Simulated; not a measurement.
# Random alloy of the zinc-blende GaP-GaAs line, x = 0.25 (64 atoms): geometry optimisation, part 2 of 3

Wanted: the relaxed structure of random alloy of the zinc-blende GaP-GaAs line, x = 0.25 (64 atoms) and its electronic structure.

Kohn-Sham DFT, PBE, PAW (set soft_2), plane waves.

The cell: 32 Ga, 24 P and 8 As. The host structure and its lattice constant were typed by rule, without a check against the phase diagram. Only the Γ point is sampled in the main run, in a cell whose shortest periodic width is 11 Å.

So far. Step 3 (Cell and atoms relaxed): The relaxation changed the energy by -15.0 meV/atom, and atoms moved by 0.059 Å r.m.s., 0.13 Å at most.

## Step 4: Structure statistics after relaxation

Bonds before and after, by the cutoffs listed below:

```
 pair  bonds before  bonds after  mean before (Å)  mean after (Å)  spread before (Å)  spread after (Å)
 Ga-P            96           96            2.412           2.396              0.029             0.007
Ga-As            32           32            2.412           2.463              0.028             0.006
```

Density 4.29 g/cm³, 21.62 Å³ an atom.

Pair distribution functions g(r), in bins of 0.2 Å:

```
r (Å)  total  Ga-Ga  Ga-P  Ga-As    P-P   P-As  As-As
 2.30   3.24   0.00  8.65   0.00   0.00   0.00   0.00
 2.50   2.69   0.00  3.42  11.25   0.00   0.00   0.00
 2.70   0.00   0.00  0.00   0.00   0.00   0.00   0.00
 2.90   0.00   0.00  0.00   0.00   0.00   0.00   0.00
 3.10   0.00   0.00  0.00   0.00   0.00   0.00   0.00
 3.30   0.00   0.00  0.00   0.00   0.00   0.00   0.00
 3.50   0.00   0.00  0.00   0.00   0.00   0.00   0.00
 3.70   0.00   0.00  0.00   0.00   0.00   0.00   0.00
 3.90   6.07  11.02  0.00   0.00  13.51  12.65  14.25
 4.10   0.59   2.30  0.00   0.00   0.00   0.18   0.00
 4.30   0.00   0.00  0.00   0.00   0.00   0.00   0.00
 4.50   1.53   0.00  3.34   2.27   0.00   0.00   0.00
 4.70   3.30   0.00  6.36   7.38   0.00   0.00   0.00
 4.90   0.00   0.00  0.00   0.00   0.00   0.00   0.00
 5.10   0.00   0.00  0.00   0.00   0.00   0.00   0.00
 5.30   0.00   0.00  0.00   0.00   0.00   0.00   0.00
 5.50   1.24   2.24  0.00   0.00   2.55   2.96   2.79
 5.70   0.42   1.08  0.00   0.00   0.79   0.36   0.55
 5.90   0.11   0.00  0.28   0.00   0.00   0.00   0.00
 6.10   2.69   0.00  5.33   5.56   0.00   0.00   0.00
 6.30   0.00   0.00  0.00   0.00   0.00   0.00   0.00
 6.50   0.00   0.00  0.00   0.00   0.00   0.00   0.00
 6.70   1.31   3.24  0.00   0.00   2.38   1.62   0.75
 6.90   3.13   5.62  0.00   0.00   6.34   7.75   6.65
 7.10   0.49   0.00  0.99   0.96   0.00   0.00   0.00
 7.30   2.14   0.00  4.26   4.30   0.00   0.00   0.00
 7.50   0.00   0.00  0.00   0.00   0.00   0.00   0.00
 7.70   0.05   0.20  0.00   0.00   0.00   0.00   0.00
```

Bonds by pair of elements; cutoffs follow the first minimum of g(r), held within bounds set by covalent radii, and pairs that aren't listed don't count as bonded:

```
pair A-B  cutoff (Å)  bonds  mean length (Å)  spread (Å)  shortest (Å)  B about A  A about B
    Ga-P        2.83     96             2.40       0.007          2.38          3          4
   Ga-As        2.88     32             2.46       0.006          2.45          1          4
```

How many atoms have how many bonded neighbours:

```
element  mean   4
     As     4   8
     Ga     4  32
      P     4  24
```

Bond angles, per cent of each kind in bins of 5°:

```
angle (°)  Ga-P-Ga  P-Ga-P  As-Ga-P  Ga-As-Ga  As-Ga-As
  105–110     64.6    55.0     85.7      56.2     100.0
  110–115     35.4    45.0     14.3      43.8       0.0
```

Bond angles (no mean is given where the spread exceeds 20°):

```
   angle  count  mean (°)  spread (°)
 Ga-P-Ga    144       110           1
  P-Ga-P    109       110           1
 As-Ga-P     70       109         0.9
Ga-As-Ga     48       110           1
As-Ga-As     13       107         0.7
```

Rings of the network by King's shortest-path rule, up to 12 atoms, one path for each pair of neighbours; H, halogens, alkali and alkaline-earth atoms are left out, and the last column divides by all other atoms, bonded or not:

```
ring size (atoms)  rings  per network atom
                6    127              1.98
```

With the cutoffs above, all As atoms have 4, all Ga atoms have 4 and all P atoms have 4 bonded neighbours. The Ga-P-Ga angle averages 110° with a spread of 1.0°. All rings counted have 6 atoms.

## Step 5: Single point at the relaxed geometry

The electronic structure is read at the final geometry, in a run of its own.

Input file input.yaml:

```yaml
crystal:
  lattice:
    - [11.1431, -9.0e-05, -0.0002]
    - [-9.0e-05, 11.14355, 0.00049]
    - [-0.0002, 0.00049, 11.14267]
  atoms:
    - { symbol: Ga, position: [0.00082, 0.99881, 0.00134] }
    - { symbol: P, position: [0.1275, 0.12254, 0.12531] }
    - { symbol: Ga, position: [0.00748, 0.24964, 0.24967] }
    - { symbol: P, position: [0.12826, 0.37491, 0.37422] }
    [... 54 atom lines left out ...]
    - { symbol: Ga, position: [0.49995, 0.75049, 0.7498] }
    - { symbol: P, position: [0.6237, 0.87381, 0.87531] }
    - { symbol: Ga, position: [0.7497, 0.50731, 0.75019] }
    - { symbol: P, position: [0.87394, 0.6281, 0.87738] }
    - { symbol: Ga, position: [0.74653, 0.74699, 0.49745] }
    - { symbol: As, position: [0.87411, 0.87468, 0.62587] }
kpoints:
  mp_grid: { grid: [1, 1, 1] }
hamiltonian:
  xc: pbe
scf:
  occupations: { method: fermi_dirac, width: 0.025 }
output:
  forces: true
  stress: true
  populations: true
  dos:
    method: { smearing: { sigma: 0.08 } }
    de: 0.05
    projected: { site_lists: { As: [As], Ga: [Ga], P: [P] } }
  eigenvalues: true
  write_density: true
  write_potential: true
  volumetric_format: npy
```

On the command line:

```sh
> dft run input.yaml --threads 4 --pin off --max-ram 8192MiB --backend cpu --events-out ev --progress --plain --runs-dir out
```

Numbers of over 12 decimals in the logs are rounded to 6 here.

Log:

```text
[...]
Crystal: 64 atoms, lattice volume = 1383.626 Å³
Basis set: ecut = 420 eV, 27081 PW (Γ), exchange–correlation on 150×150×150 points (8 copies of the dense FFT grid, shifted against one another)
Bands: 394, of which v1, the nominal top of the filled ones, is band 328 counted from 1 (327 counted from 0)
Symmetry: 1 space group operations
[...]
k-points: 1
[...]
SCF iter   1: F=—  HF=-178062.839837 eV  |F-HF|=—  |Δ(HF+E_count)|=         —  Δρ=1.74e-3  dr2=2.99e-2  ethr=1.77e-3  ⟨swp⟩=7.0  Hψ=1505  notcnv=0  defer=23
[...]
SCF iter   8: F=-178062.779752 eV  HF=-178062.779752 eV  |F-HF|=2.92e-8  |Δ(HF+E_count)|=   7.31e-7  Δρ=1.69e-6  dr2=7.20e-8  ethr=1.52e-11  ⟨swp⟩=17.0  Hψ=3170  notcnv=0
SCF 1 converged in 8 iterations: F = -178062.779752 eV  dr2 = 7.20e-8
[...]
SCF converged after 8 iterations
Free energy (F): -178062.779752 eV
[...]
Internal energy: -178062.779752 eV  (E = F + TS)
E sigma→0 (E₀):  -178062.779752 eV
Fermi energy:    7.562626 eV
[...]
--- Forces (eV/Å), atoms counted from 1 ---
  atom   1  Ga    -0.00033110     0.00071708     0.00109584
  atom   2  P     -0.00162462     0.00127642     0.00006539
  atom   3  Ga     0.00144516    -0.00077940    -0.00086332
  atom   4  P      0.00195009    -0.00107461     0.00058190
  atom   5  Ga    -0.00116831    -0.00062897     0.00086820
  atom   6  P      0.00087416    -0.00024414    -0.00161335
  atom   7  Ga    -0.00070188    -0.00032176    -0.00033273
  atom   8  P      0.00060931    -0.00036593     0.00096719
  atom   9  Ga     0.00093180     0.00001627     0.00013203
  atom  10  P     -0.00079306    -0.00089772    -0.00014134
  atom  11  Ga     0.00050863    -0.00093533     0.00003908
  atom  12  As    -0.00070651     0.00044599     0.00024808
  atom  13  Ga     0.00102708     0.00030830     0.00094263
  atom  14  P     -0.00131990     0.00160723     0.00053957
[...]
atom  63  Ga     0.00019704     0.00006829    -0.00071288
  atom  64  As     0.00026670     0.00023794     0.00045125
  max |Σ_I F_I| component: 1.03e-5 eV/Å
--- Stress (GPa, compression-positive) ---
       -0.003439      -0.001412      -0.000266
       -0.001412      -0.002839       0.001278
       -0.000266       0.001278      -0.002584
  P = ⅓ Tr σ = -0.0030 GPa (-0.030 kbar)
--- Band table (eV) ---
[...]
--- Löwdin populations: 64 sites ---
  site symbol       q [e]
     0     Ga     12.9162
     1      P      5.0285
     2     Ga     12.9240
[...]
63     As     15.0455
  spilling = 0.002206 (of n_electrons = 656.000000)
```

It took 2.5 min on 4 threads of Intel Xeon at 2.50GHz (Skylake/Cascade Lake), shared host; peak memory 1.8 GiB; 2.8 min of CPU time.

Numbers from this run:

| Property | Result |
| --- | --- |
| free energy | -178062.7798 eV |
| free energy per atom | -2782.2309 eV/atom |
| SCF cycles | 8 |
| pressure | -0.002954 GPa |
| r.m.s. force component | 0.00086 eV/Å |
| longest force | 0.00357 eV/Å |
| Fermi energy | 7.563 eV |
| gap (highest filled to lowest empty level) | 1.137 eV |
| spilling of the projection | 0.002206 |

Löwdin charges by element (they lack the spilled electrons, 0.023 e an atom on average):

```
element  coordination  atoms  mean charge (e)  spread    least    most
     As           all      8          -0.0448   0.001  -0.0457  -0.043
     Ga           all     32           0.0783  0.0024   0.0741  0.0838
      P           all     24          -0.0291  0.0015  -0.0323  -0.026
```

Density of states as counts of states in windows of 1 eV (from the Fermi level), total and the larger projections:

```
from (eV)  to (eV)  total   P p  Ga p  Ga s  As p   P s
      -14      -13    0.0   0.0   0.0   0.0   0.0   0.0
      -13      -12    3.5   0.0   0.3   1.2   0.0   1.1
      -12      -11   36.9   1.1   8.4   7.0   0.4  12.8
      -11      -10   22.4   0.1   6.0   1.1   0.0  11.6
      -10       -9    1.1   0.0   0.3   0.0   0.0   0.7
       -9       -8    0.0   0.0   0.0   0.0   0.0   0.0
       -8       -7   20.4   7.3   1.3   9.7   1.8   0.1
       -7       -6   14.9   4.9   1.4   5.8   1.4   0.9
       -6       -5   14.7   4.4   1.6   5.0   1.7   1.5
       -5       -4   20.3   9.3   3.2   3.6   1.6   1.9
       -4       -3   51.6  23.1  18.6   1.2   7.9   0.3
       -3       -2   24.0  13.4   6.9   0.0   3.5   0.0
       -2       -1   40.0  20.7  10.0   0.0   8.8   0.0
       -1        0    6.0   3.6   0.7   0.0   1.6   0.0
        0        1   11.7   0.7   2.8   4.0   0.2   2.7
        1        2   22.3   3.8   7.8   5.1   1.3   1.4
        2        3   35.3   6.6  10.8   6.7   2.0   3.7
        3        4   21.2   5.6   8.8   2.8   1.0   0.2
```

Between -26 and -14 eV lie 320 more states.

The stored curve holds about 576 of the 656 electrons; the rest, give or take the few that broadening carries across the Fermi level, lie in deeper levels below its range.

The levels nearest the highest filled one (over half full), pooled over k-points and spins:

```
level less the highest filled one (eV)  occupation
                                -0.955           2
                                -0.925           2
                                -0.893           2
                               -0.0223           2
                               -0.0147           2
                                     0           2
                                  1.14           0
                                  1.32           0
                                  1.32           0
                                  1.33           0
                                  1.33           0
                                  1.57           0
```

Valence density in the ac plane at fractional y = 0.121, with atoms of P and As within 0.2 Å of it. It is the smooth field of the valence electrons, not physical close to the nuclei.

Ten steps, logarithmic in the rise over the least value, from '0' (0 e/Å³) to '9' (23 e/Å³), each cell a mean:
```
0000000011121110000000001112111
0000000012222211000000001222221
0000000012211221000000012221221
0000000012222221000000011221221
0000000011222211000000001222221
0000000001111110000000001111111
0111211100000000111211100000000
1122222100000000122222100000000
1221122100000000122122210000000
1222122100000000122122100000000
1122221100000000122222100000000
0111111000000000111111000000000
0000000001122111000000001122211
0000000012222221000000001256521
0000000012211221000000012489841
0000000012222221000000012378731
0000000011222210000000001234321
0000000001111100000000000111110
0111211100000000112221100000000
1122222100000000125653100000000
1221122100000000148984210000000
1222122100000000137874210000000
1122221100000000123432100000000
0111111000000000011111100000000
```
Columns run along a (11.1 Å), rows up along c (11.1 Å). Atoms in or near the plane, at fractional coordinates: P at (0.13, 0.13), P at (0.37, 0.38), P at (0.13, 0.63), P at (0.37, 0.87), As at (0.62, 0.13), As at (0.88, 0.38), P at (0.62, 0.63), P at (0.88, 0.88).

Electrostatic potential energy in the ac plane at fractional y = 0.121, with atoms of P and As within 0.2 Å of it. With pseudopotentials it is smooth inside the atoms' cores, unlike the true potential.

Ten even steps from '0' (-54 eV) to '9' (11 eV), each cell a mean:
```
9999999999988999999999999988899
9999999998533689999999999743479
9999999997100389999999998500059
9999999997300489999999999610169
9999999999766899999999999876789
9999999999999999999999999999999
9998899999999999998889999999999
9974358999999999974347999999999
9830016999999999950005899999999
9851027999999999961016999999999
9986679999999999987678999999999
9999999999999999999999999999999
9999999999988999999999999988899
9999999998533689999999999778779
9999999997100389999999998799978
9999999997300489999999998799878
9999999999766899999999999877789
9999999999999999999999999999999
9998899999999999998889999999999
9974358999999999977877999999999
9830016999999999879997899999999
9841027999999999878987899999999
9986679999999999987778999999999
9999999999999999999999999999999
```
Columns run along a (11.1 Å; values clipped at the 3rd and 97th percentile), rows up along c (11.1 Å). Atoms in or near the plane, at fractional coordinates: P at (0.13, 0.13), P at (0.37, 0.38), P at (0.13, 0.63), P at (0.37, 0.87), As at (0.62, 0.13), As at (0.88, 0.38), P at (0.62, 0.63), P at (0.88, 0.88).

Mean Löwdin charges: As -0.04, Ga +0.08, P -0.03 e. Charges this small depend on the projection, at times even in sign.

A closer look about As40, one of the 8 As atoms: 10 atoms, nearest first, numbered in the order of the input, with positions taken from that point.

```
atom      x      y      z  distance (Å)  bonds  Löwdin charge (e)
As40   0.00   0.00   0.00          0.00      4              -0.04
Ga17   1.39   1.45  -1.40          2.45      4               0.08
Ga39  -1.37  -1.45  -1.44          2.46      4               0.08
 Ga3   1.47  -1.42   1.37          2.46      4               0.08
Ga53  -1.45   1.41   1.41          2.46      4               0.08
 P54  -0.02   2.78   2.75          3.91      4              -0.03
  P4   2.81  -0.02   2.76          3.94      4              -0.03
 P62  -0.02   2.80  -2.77          3.94      4              -0.03
 P18   2.79   2.79   0.00          3.95      4              -0.03
As12   2.80  -0.03  -2.79          3.95      4              -0.04
```

The column of bonds counts only the pairs Ga-P within 2.83 Å, Ga-As within 2.88 Å; other neighbours, such as metal atoms beside each other in a compound, aren't counted, and periodic images can show an atom twice.

## Step 6: K-mesh 2×2×2

Large cells are often run on few k-points; this run checks whether the reference had enough.

Edit input.yaml of step 5 so:

```diff
@@ -8,3 +8,3 @@
 kpoints:
-  mp_grid: { grid: [1, 1, 1] }
+  mp_grid: { grid: [2, 2, 2] }
 hamiltonian:
@@ -22,4 +22 @@
   eigenvalues: true
-  write_density: true
-  write_potential: true
-  volumetric_format: npy
```

Log:

```text
[...]
Crystal: 64 atoms, lattice volume = 1383.626 Å³
Basis set: ecut = 420 eV, 27081 PW (Γ), exchange–correlation on 150×150×150 points (8 copies of the dense FFT grid, shifted against one another)
Bands: 394, of which v1, the nominal top of the filled ones, is band 328 counted from 1 (327 counted from 0)
Symmetry: 1 space group operations
[...]
k-points: 8
[...]
SCF iter   1: F=—  HF=-178067.923996 eV  |F-HF|=—  |Δ(HF+E_count)|=         —  Δρ=1.48e-3  dr2=4.96e-2  ethr=1.77e-3  ⟨swp⟩=7.2  Hψ=12086  notcnv=0  defer=211
[...]
SCF iter   7: F=—  HF=-178067.867024 eV  |F-HF|=—  |Δ(HF+E_count)|=   2.02e-7  Δρ=5.83e-6  dr2=3.89e-7  ethr=5.26e-10  ⟨swp⟩=3.0  Hψ=5833  notcnv=0  defer=443
SCF iter   8: F=-178067.867024 eV  HF=-178067.867024 eV  |F-HF|=8.99e-9  |Δ(HF+E_count)|=   5.97e-7  Δρ=2.22e-6  dr2=4.23e-8  ethr=1.52e-11  ⟨swp⟩=11.9  Hψ=15389  notcnv=0
SCF 1 converged in 8 iterations: F = -178067.867024 eV  dr2 = 4.23e-8
[...]
SCF converged after 8 iterations
Free energy (F): -178067.867024 eV
[...]
Internal energy: -178067.867024 eV  (E = F + TS)
E sigma→0 (E₀):  -178067.867024 eV
Fermi energy:    7.519341 eV
[...]
Σ components = -178067.867024   (vs F -178067.867024, Δ=0.00e0)
--- Forces (eV/Å), atoms counted from 1 ---
  atom   1  Ga    -0.00163474     0.00268441     0.00415621
  atom   2  P     -0.01195407     0.00785293    -0.00143156
  atom   3  Ga     0.03126345    -0.00136178    -0.00253074
  atom   4  P     -0.00694051    -0.00283010     0.00451889
[...]
atom  64  As     0.00260087     0.00145084    -0.00496170
  max |Σ_I F_I| component: 2.05e-6 eV/Å
--- Stress (GPa, compression-positive) ---
       -0.301645      -0.001086       0.000060
       -0.001086      -0.303444       0.000686
        0.000060       0.000686      -0.305367
  P = ⅓ Tr σ = -0.3035 GPa (-3.035 kbar)
--- Band table (eV; the first three rows and the last of 8) ---
[...]
--- Löwdin populations: 64 sites ---
  site symbol       q [e]
     0     Ga     12.9357
     1      P      5.0076
     2     Ga     12.9444
[...]
63     As     15.0214
  spilling = 0.002301 (of n_electrons = 656.000000)
```

Wall time 13 min (4 threads); peak memory 6.4 GiB.

The program notes that it cut back its work space to fit the memory limit.

Geometry and reference: those of the single point at the relaxed geometry.

Forces differ from those of the single point at the relaxed geometry by 10.0 meV/Å r.m.s.; the energy by -79 meV/atom, the pressure by -0.30 GPa and the gap by +0.013 eV. It took 13 min and 8 cycles; the reference's time can't be set against it, since the two runs asked for unlike analyses.

[end of part 2 of 3]

[Logs are printed without paths, hosts, clocks, repeated set-up lines and the standing remarks that a program may print on its own settings, such as how far it seeks lower states.]

[Hosts, paths, dates, database ids (printed as entryN), source tags and the programs' standing remarks are cut or masked in the printed files.]
